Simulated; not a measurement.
# 2H-CrSSe bilayer (like faces together) in a perpendicular field, part 2 of 4

Aim: how the 2H-CrSSe bilayer (like faces together) screens a field along its normal, and what the field does to its bands. A positive field points along +c.

Plane-wave DFT, PBE-D3(BJ), built-in PAW (the session's first sound run).

So far. Step 2 (Relaxation): The lattice constant a goes from 3.125 to 3.095 Å.

**3. Atoms held, field 0, start network**

A sawtooth potential applies the field, turning back in the middle of the vacuum. With the dipole correction the typed value is the field outside the slab. The induced dipole is small, so the SCF threshold is tight.

The cell differs from the one that the last finished run ended in (c 49.597 → 27.013 Å).

input.yaml reads:

```yaml
crystal:
  lattice:
    - [3.0946138994, 0.0, 0.0]
    - [-1.5473069497, 2.6800142518, 0.0]
    - [0.0, 0.0, 27.0133446836]
  atoms:
    - { symbol: Se, position: [0.3333333333, 0.6666666667, 0.3331686655] }
    - { symbol: Cr, position: [0.0, 0.0, 0.3929792009] }
    - { symbol: S, position: [0.3333333333, 0.6666666667, 0.4457330866] }
    - { symbol: Se, position: [0.6666666667, 0.3333333333, 0.6668313345] }
    - { symbol: Cr, position: [0.3333333333, 0.6666666667, 0.6070692985] }
    - { symbol: S, position: [0.6666666667, 0.3333333333, 0.5542736973] }
kpoints:
  mp_grid: { grid: [18, 18, 1] }
  band_path:
    path: [[0, 0, 0], [0.5, 0, 0], [0.33333333, 0.33333333, 0], [0, 0, 0]]
    npoints: 16
hamiltonian:
  xc: pbe
  dispersion: d3bj
scf:
  occupations: { method: fermi_dirac, width: 0.05 }
  convergence: { dr2_threshold: 1.0e-10 }
efield:
  axis: 3
  dipole_correction: true
  ramp_position: 0.97
  ramp_width: 0.06
  amplitude: 0
output:
  dos: { projected: true, e_range: [-6, 5] }
  bader: true
  write_potential: true
  write_density: true
  volumetric_format: npy
  elf: true
```

The run is started by

```
$ dft run input.yaml --threads 4 --pin off --max-ram 12288MiB --backend cpu --events-out ev --progress --plain --runs-dir out
```

Numbers of over 12 decimals in the logs are rounded to 6 here.

The program printed:

```text
[...]
Crystal: 6 atoms, lattice volume = 224.038 Å³
Basis set: ecut = 420 eV, 4363 PW (Γ)
Bands: 44, of which v1, the nominal top of the filled ones, is band 36 counted from 1 (35 counted from 0)
Symmetry: 6 space group operations
[...]
k-points: 37 of 324 (time reversal used)
[...]
SCF iter   1: F=—  HF=-19503.227123 eV  |F-HF|=—  |Δ(HF+E_count)|=         —  Δρ=6.20e-3  dr2=8.32e-1  ethr=1.77e-3  p=-0.002 e·Å  D=-1.82e-3 V/Å  ΔV_dip=0.05 eV  dr2_dipole=1.62e-3  V_vac-E_F(+/−)=3.83/3.78 eV  ⟨swp⟩=9.6  Hψ=7090  notcnv=0
efield: sawtooth ramp at fractional position 0.9700 (set: `efield.ramp_position`, or a place that a band, a saddle search or an elastic batch's reference lends), width 0.0600; the density the first Hamiltonian is built on has a dipole p = -0.002 e·Å; the dipole correction subtracts the counter field D = -1.82e-3 V/Å, which shifts the + side's vacuum level by +0.05 eV against the − side's; the planar-averaged density in the ramp window peaks in size at 1.7e-5 e/Å³
[...]
SCF iter   2: F=—  HF=-19508.345776 eV  |F-HF|=—  |Δ(HF+E_count)|=    5.12e0  Δρ=7.37e-2  dr2=7.59e1  ethr=1.16e-3  p=-0.018 e·Å  D=-1.49e-2 V/Å  ΔV_dip=0.40 eV  dr2_dipole=1.08e-1  V_vac-E_F(+/−)=8.37/7.97 eV  ⟨swp⟩=5.2  Hψ=4353  notcnv=0  defer=17  recentre
[...]
SCF iter  17: F=-19503.171468 eV  HF=-19503.171468 eV  |F-HF|=5.46e-11  |Δ(HF+E_count)|=  1.24e-10  Δρ=6.98e-8  dr2=2.05e-11  ethr=1.00e-12  p=0.003 e·Å  D=2.49e-3 V/Å  ΔV_dip=-0.07 eV  dr2_dipole=8.07e-13  V_vac-E_F(+/−)=4.35/4.42 eV  ⟨swp⟩=1.1  Hψ=3530  notcnv=0
SCF 1 converged in 17 iterations: F = -19503.171468 eV  dr2 = 2.05e-11
[...]
NSCF: frozen V_eff on 49 k-points
efield: sawtooth ramp at fractional position 0.9700 (kept from the solve that this one continues, or follows in the run), width 0.0600; the density the first Hamiltonian is built on has a dipole p = 0.003 e·Å; the dipole correction subtracts the counter field D = 2.49e-3 V/Å, which shifts the + side's vacuum level by -0.07 eV against the − side's; the planar-averaged density in the ramp window peaks in size at 1.0e-5 e/Å³
WARN: The output density's exchange-correlation potential varies sharply where the density is thin. Do not read a vacuum level from v_tot or v_xc, or from such a field of the output density. On a cell that repeats whose density bears no net charge and no dipole along the vacuum's axis use v_es (v_loc + v_h of the components); under efield.dipole_correction with no amplitude use v_es + v_field, which holds any externa [...]
SCF converged after 17 iterations
Free energy (F): -19503.171468 eV
[...]
Internal energy: -19503.169913 eV  (E = F + TS)
E sigma→0 (E₀):  -19503.170691 eV
Entropy (-TS):   -0.001555 eV (-0.259 meV/atom)
Fermi energy:    2.897078 eV
Dipole field:    D = 0.002492 V/Å  (p = 0.003085 e·Å, saw-weighted, corrected)
Work function:   Φ+ = 4.3543 eV   Φ− = 4.4217 eV
Levels:          The Fermi level and band energies are counted from a zero that moves with the ramp; work functions are not
[...]
--- Band table (eV; the first three rows and the last of 37) ---
  k-point 0: bands = [... 32 lower, 1.3209, 1.3209, 1.8663, 2.8032, 4.8900, 4.8900, 5.0384, 5.0384, ... 4 higher]
  k-point 1: bands = [... 32 lower, 1.2716, 1.2920, 1.8693, 2.7568, 4.7794, 4.8836, 4.8991, 5.0479, ... 4 higher]
  k-point 2: bands = [... 32 lower, 1.1468, 1.2084, 1.8649, 2.5963, 4.4680, 4.5409, 4.5688, 4.7183, ... 4 higher]
  k-point 36: bands = [... 32 lower, 0.3865, 0.4945, 2.1319, 2.2011, 3.0363, 3.0999, 4.0066, 4.0109, ... 4 higher]
--- Bader charges: 6 sites ---
  site symbol  charge [e]  shift [e]
     0     Se     -0.4438     0.0012
     1     Cr      1.0381     0.0029
     2      S     -0.5956     0.0017
     3     Se     -0.4438     0.0012
     4     Cr      1.0379     0.0029
     5      S     -0.5929     0.0017
  estimated error of the sums over rays = 7.1e-4 e
```

Run time: 18 s. Hardware: 4 threads of Intel Xeon 6975P-C (Granite Rapids), shared host; peak memory 0.86 GiB; 71 s of CPU time.

Reading the cycles: dr2 is the Hartree energy of the density residual (eV), the measure of convergence; HF is the Harris–Foulkes estimate of the energy, which meets the free energy F at convergence.

Numbers from this step:

* energy at zero smearing: -19503.1707 eV
* dipole along the normal: 0.003085 e·Å
* gap along the path: 0.2331 eV
* smallest direct gap along the path: 0.8352 eV
* step between the vacuum levels: -0.06732 eV
* ionisation energy, upper face: 4.448 eV
* electron affinity, upper face: 4.215 eV
* ionisation energy, lower face: 4.516 eV
* gap, the smaller of path and mesh: 0.2331 eV

Running mean over a fixed 2.7 Å (it still follows the layers) of the planar mean; the ramp of the sawtooth is left out. The electron's electrostatic potential energy less the Fermi level by z:

```
z (Å)  electron's electrostatic potential energy less the Fermi level (eV)
  3.5                                                                 4.42
  4.0                                                                 4.42
  4.5                                                                 4.42
  5.0                                                                 4.42
  5.5                                                                 4.41
  6.0                                                                 4.37
  6.5                                                                 4.18
  7.0                                                                 3.32
  7.5                                                                 1.46
  8.0                                                               -0.622
  8.5                                                                -2.65
  9.0                                                                -4.91
  9.5                                                                -7.36
 10.0                                                                -8.31
 10.5                                                                -8.61
 11.0                                                                -8.99
 11.5                                                                -8.37
 12.0                                                                -5.81
 12.5                                                                -3.12
 13.0                                                                -1.41
 13.5                                                               -0.876
 14.0                                                                -1.40
 14.5                                                                -3.10
 15.0                                                                -5.78
 15.5                                                                -8.38
 16.0                                                                -9.06
 16.5                                                                -8.68
 17.0                                                                -8.38
 17.5                                                                -7.48
 18.0                                                                -5.06
 18.5                                                                -2.77
 19.0                                                               -0.746
 19.5                                                                 1.34
 20.0                                                                 3.22
 20.5                                                                 4.10
 21.0                                                                 4.30
 21.5                                                                 4.34
 22.0                                                                 4.35
 22.5                                                                 4.35
 23.0                                                                 4.35
 23.5                                                                 4.35
```

The density of states has structure finer than the step of the table below, so its rows give means over 0.25 eV, whole bins alone (the curve runs from -6 to 2.08 eV). Peaks (eV: height): -4.350: 13.6, -1.890: 9.78, -1.200: 10.6, -1.120: 11.4, 0.480: 13.9, 0.590: 10.1, 0.730: 21.0.

Density of states against energy, zero at the Fermi level of the run, which the smearing sets inside the gap; means over each step:

```
energy (eV)  density of states (states/eV a cell)
      -5.75                                  5.51
      -5.50                                  3.64
      -5.25                                  2.58
      -5.00                                  2.02
      -4.75                                  5.05
      -4.50                                  6.26
      -4.25                                  4.45
      -4.00                                  3.83
      -3.75                                  4.21
      -3.50                                  4.74
      -3.25                                  5.41
      -3.00                                  3.84
      -2.75                                  4.23
      -2.50                                  7.03
      -2.25                                  7.52
      -2.00                                  6.90
      -1.75                                  5.87
      -1.50                                  1.25
      -1.25                                  6.36
      -1.00                                  6.40
      -0.75                                  1.68
      -0.50                                 0.421
      -0.25                                 0.420
       0.00                                0.0449
       0.25                                  1.71
       0.50                                  9.71
       0.75                                  11.1
       1.00                                  4.73
       1.25                                  5.41
       1.50                                  5.41
       1.75                                  5.34
```

Projected DOS per atom over height of the atomic layer and energy from the Fermi level. Layers: Se Cr S S Cr Se from below.

Ten even steps from '0' (0.00 states/eV) to '9' (3.42 states/eV), each cell a mean:
```
122120
142231
141141
291182
170091
000000
000000
010000
071170
010030
341132
433233
232333
121121
132231
122221
212211
322212
212312
100101
212111
213312
```
Columns: height of the atomic layer (Å) from 9 to 18.0 (not evenly spaced); rows upwards: energy from the Fermi level (eV) from -5.96 to 2.05.

The electronic bands at the labelled points (eV, zero at the Fermi level of the run, which the smearing sets inside the gap):

```
  point  band 33  band 34  band 35  band 36  band 37  band 38  band 39  band 40
      Γ    -1.58    -1.58    -1.03    -0.09     1.99     1.99     2.14     2.14
halfway    -1.94    -1.87    -1.30    -1.08     0.61     0.75     1.17     1.30
      M    -1.49    -1.49    -1.38    -1.34     0.40     0.47     0.66     0.74
halfway    -2.48    -2.30    -0.97    -0.88     0.36     0.42     0.89     0.98
      K    -2.51    -2.40    -0.77    -0.70     0.14     0.20     1.11     1.11
halfway    -1.98    -1.79    -1.19    -1.10     0.46     0.59     0.83     0.89
      Γ    -1.58    -1.58    -1.03    -0.09     1.99     1.99     2.14     2.14
```

ELF in the ca plane at fractional y = 0.667, with atoms of Se and S and Cr within 0.2 Å of it. It is the smooth field of the valence electrons, not physical close to the nuclei.

Values, 5 rows by 16 columns, each cell a mean:
```
0.27 0.15 0.22 0.19 0.15 0.73 0.66 0.29 0.64 0.73 0.45 0.05 0.00 0.00 0.00 0.00
0.54 0.17 0.52 0.57 0.16 0.59 0.53 0.21 0.55 0.61 0.30 0.03 0.00 0.00 0.00 0.00
0.61 0.33 0.64 0.75 0.35 0.20 0.30 0.66 0.28 0.23 0.05 0.01 0.00 0.00 0.00 0.00
0.53 0.34 0.53 0.67 0.40 0.11 0.30 0.82 0.24 0.13 0.02 0.00 0.00 0.00 0.00 0.00
0.66 0.23 0.67 0.76 0.20 0.45 0.41 0.28 0.45 0.49 0.18 0.02 0.00 0.00 0.00 0.00
```
Columns run along c (16.0 Å, from fractional 0.34 to 0.93 of the cell), rows up along a (3.1 Å). Atoms in or near the plane, at fractional coordinates: S at (0.45, 0.33), Cr at (0.61, 0.33).

Valence density in the ca plane at fractional y = 0.667, with atoms of Se and S and Cr within 0.2 Å of it. It is the smooth field of the valence electrons, not physical close to the nuclei.

Values in e/Å³, 5 rows by 16 columns, each cell a mean:
```
 0  0  0  0  0  0  0  0  0  0  0  0  0  0  1  0
 0  0  0  0  0  0  0  0  0  0  0  0  0  0  0  0
 0  0  0  0  0  6  3  0  1  1  0  0  2  6  0  0
 0  0  0  0  0 11  6  0  1  1  0  0  3 10  0  0
 0  0  0  0  0  1  1  0  1  0  0  0  1  1  0  0
```
Columns run along c (16.0 Å, from fractional 0.12 to 0.72 of the cell), rows up along a (3.1 Å). Atoms in or near the plane, at fractional coordinates: Se at (0.33, 0.33), S at (0.45, 0.33), Cr at (0.61, 0.33).

Electrostatic potential energy in the ca plane at fractional y = 0.667, with atoms of Se and S and Cr within 0.2 Å of it. With pseudopotentials it is smooth inside the atoms' cores, unlike the true potential.

Ten even steps from '0' (-36 eV) to '9' (7 eV), each cell a mean:
```
99999999999999999998888756889999999877888887
99999999999999999999888756789999999767888887
99999999999999999987678877887899999888876788
99999999999999999854446888731269999998621147
99999999999999999646754888401038999998400017
99999999999999999646754888402028999998400016
99999999999999999854546888620158999998620147
99999999999999999976568877876789999888876678
```
Columns run along c (16.0 Å, from fractional 0.07 to 0.66 of the cell; values clipped at the 3rd and 97th percentile), rows up along a (3.1 Å). Atoms in or near the plane, at fractional coordinates: Se at (0.33, 0.33), S at (0.45, 0.33), Cr at (0.61, 0.33).

The gap is 0.23 eV, with the valence edge 4.45 eV and the conduction edge 4.22 eV under the upper vacuum level.

**4. Atoms held, field 0.1 V/Å**

Edit input.yaml of step 3 so:

```diff
@@ -26,8 +26,6 @@
   dipole_correction: true
-  ramp_position: 0.97
-  ramp_width: 0.06
-  amplitude: 0
+  ramp_position: 0.9593
+  ramp_width: 0.0814
+  amplitude: 0.1
 output:
-  dos: { projected: true, e_range: [-6, 5] }
-  bader: true
   write_potential: true
@@ -35,2 +33 @@
   volumetric_format: npy
-  elf: true
```

The program printed:

```text
[...]
Crystal: 6 atoms, lattice volume = 224.038 Å³
Basis set: ecut = 420 eV, 4363 PW (Γ)
Bands: 44, of which v1, the nominal top of the filled ones, is band 36 counted from 1 (35 counted from 0)
Symmetry: 6 space group operations
[...]
k-points: 37 of 324 (time reversal used)
[...]
k-point 0: bands = [... 32 lower, 1.2934, 1.2934, 1.8669, 2.8019, 4.8967, 4.8967, 5.0313, 5.0313, ... 4 higher]
  k-point 1: bands = [... 32 lower, 1.2532, 1.2637, 1.8700, 2.7554, 4.7884, 4.8895, 4.8897, 5.0413, ... 4 higher]
  k-point 2: bands = [... 32 lower, 1.1423, 1.1924, 1.8660, 2.5946, 4.4925, 4.5113, 4.5803, 4.7103, ... 4 higher]
  k-point 36: bands = [... 32 lower, 0.4147, 0.4666, 2.1597, 2.1727, 3.0634, 3.0720, 3.9970, 4.0347, ... 4 higher]
[key lines of the parts left out:]
SCF converged after 18 iterations
Free energy (F): -19503.174262 eV
Fermi energy:    2.900749 eV
Dipole field:    D = 0.042640 V/Å  (p = 0.052793 e·Å, saw-weighted, corrected)
```

Run time: 9.9 s. Hardware: 4 threads; peak memory 0.84 GiB; 38 s of CPU time.

The dipole is 0.0528 e·Å, 0.0497 e·Å from its value without field, and the gap 0.261 eV.

**5. Atoms held, field -0.1 V/Å**

Edit input.yaml of step 4 so:

```diff
@@ -28,3 +28,3 @@
   ramp_width: 0.0814
-  amplitude: 0.1
+  amplitude: -0.1
 output:
```

The program printed:

```text
[...]
Crystal: 6 atoms, lattice volume = 224.038 Å³
Basis set: ecut = 420 eV, 4363 PW (Γ)
Bands: 44, of which v1, the nominal top of the filled ones, is band 36 counted from 1 (35 counted from 0)
Symmetry: 6 space group operations
[...]
k-points: 37 of 324 (time reversal used)
[...]
k-point 0: bands = [... 32 lower, 1.3485, 1.3485, 1.8644, 2.8047, 4.8759, 4.8759, 5.0510, 5.0510, ... 4 higher]
  k-point 1: bands = [... 32 lower, 1.2993, 1.3204, 1.8673, 2.7584, 4.7623, 4.8707, 4.9147, 5.0594, ... 4 higher]
  k-point 2: bands = [... 32 lower, 1.1749, 1.2345, 1.8624, 2.5985, 4.4379, 4.5517, 4.5720, 4.7324, ... 4 higher]
  k-point 36: bands = [... 32 lower, 0.3576, 0.5217, 2.1033, 2.2289, 3.0085, 3.1271, 3.9777, 4.0198, ... 4 higher]
[key lines of the parts left out:]
SCF converged after 19 iterations
Free energy (F): -19503.173644 eV
Fermi energy:    2.887896 eV
Dipole field:    D = -0.037643 V/Å  (p = -0.046607 e·Å, saw-weighted, corrected)
```

Elapsed: 10 s, on 4 threads; peak memory 0.83 GiB.

The dipole is -0.0466 e·Å, -0.0497 e·Å from its value without field, and the gap 0.204 eV.

**6. Atoms held, field 0.5 V/Å**

Edit input.yaml of step 5 so:

```diff
@@ -26,5 +26,5 @@
   dipole_correction: true
-  ramp_position: 0.9593
-  ramp_width: 0.0814
-  amplitude: -0.1
+  ramp_position: 0.8988
+  ramp_width: 0.2024
+  amplitude: 0.5
 output:
```

The program printed:

```text
[...]
Crystal: 6 atoms, lattice volume = 224.038 Å³
Basis set: ecut = 420 eV, 4363 PW (Γ)
Bands: 44, of which v1, the nominal top of the filled ones, is band 36 counted from 1 (35 counted from 0)
Symmetry: 6 space group operations
[...]
k-points: 37 of 324 (time reversal used)
[...]
k-point 0: bands = [... 32 lower, 1.3830, 1.3830, 1.8564, 2.7984, 4.8429, 4.8429, 5.0650, 5.0650, ... 4 higher]
  k-point 1: bands = [... 32 lower, 1.3340, 1.3586, 1.8597, 2.7519, 4.7264, 4.8404, 4.9277, 5.0019, ... 4 higher]
  k-point 2: bands = [... 32 lower, 1.2103, 1.2780, 1.8555, 2.5913, 4.3661, 4.5053, 4.6307, 4.7500, ... 4 higher]
  k-point 36: bands = [... 32 lower, 0.3495, 0.5184, 2.0529, 2.2618, 2.9545, 3.1630, 3.9091, 4.1380, ... 4 higher]
[key lines of the parts left out:]
SCF converged after 18 iterations
Free energy (F): -19503.235164 eV
Fermi energy:    2.858732 eV
Dipole field:    D = 0.203449 V/Å  (p = 0.251892 e·Å, saw-weighted, corrected)
```

Elapsed: 9.8 s, on 4 threads; peak memory 0.84 GiB.

The dipole is 0.252 e·Å, 0.249 e·Å from its value without field, and the gap 0.156 eV.

**7. Single point, field -0.3 V/Å**

Edit input.yaml of step 6 so:

```diff
@@ -26,6 +26,8 @@
   dipole_correction: true
-  ramp_position: 0.8988
-  ramp_width: 0.2024
-  amplitude: 0.5
+  ramp_position: 0.9566
+  ramp_width: 0.0868
+  amplitude: -0.3
 output:
+  dos: { projected: true, e_range: [-6, 5] }
+  bader: true
   write_potential: true
@@ -33 +35,2 @@
   volumetric_format: npy
+  elf: true
```

The program printed:

```text
[...]
Crystal: 6 atoms, lattice volume = 224.038 Å³
Basis set: ecut = 420 eV, 4363 PW (Γ)
Bands: 44, of which v1, the nominal top of the filled ones, is band 36 counted from 1 (35 counted from 0)
Symmetry: 6 space group operations
[...]
k-points: 37 of 324 (time reversal used)
[...]
k-point 36: bands = [... 32 lower, 0.2996, 0.5722, 2.0462, 2.2799, 2.9530, 3.1771, 3.9197, 4.0199, ... 4 higher]
--- Bader charges: 6 sites ---
  site symbol  charge [e]  shift [e]
     0     Se     -0.4302     0.0012
     1     Cr      1.0379     0.0029
     2      S     -0.6002     0.0017
     3     Se     -0.4572     0.0012
     4     Cr      1.0380     0.0029
     5      S     -0.5883     0.0017
  estimated error of the sums over rays = 6.9e-4 e
[key lines of the parts left out:]
SCF converged after 19 iterations
Free energy (F): -19503.192921 eV
Fermi energy:    2.863211 eV
Dipole field:    D = -0.118115 V/Å  (p = -0.146240 e·Å, saw-weighted, corrected)
```

Wall time 19 s (4 threads); peak memory 0.84 GiB.

The dipole is -0.146 e·Å, -0.149 e·Å from its value without field, and the gap 0.145 eV.

(Part 2 of 4 ends here.)

[Logs are printed without paths, hosts, clocks, repeated set-up lines and the standing remarks that a program may print on its own settings, such as how far it seeks lower states.]

[Hosts, paths, dates, database ids (printed as entryN), source tags and the programs' standing remarks are cut or masked in the printed files.]

[Maps of the electrostatic potential energy from the program leave out the sawtooth potential of an applied field or a dipole correction, so their vacuum need not be flat; planar profiles and work functions include it.]
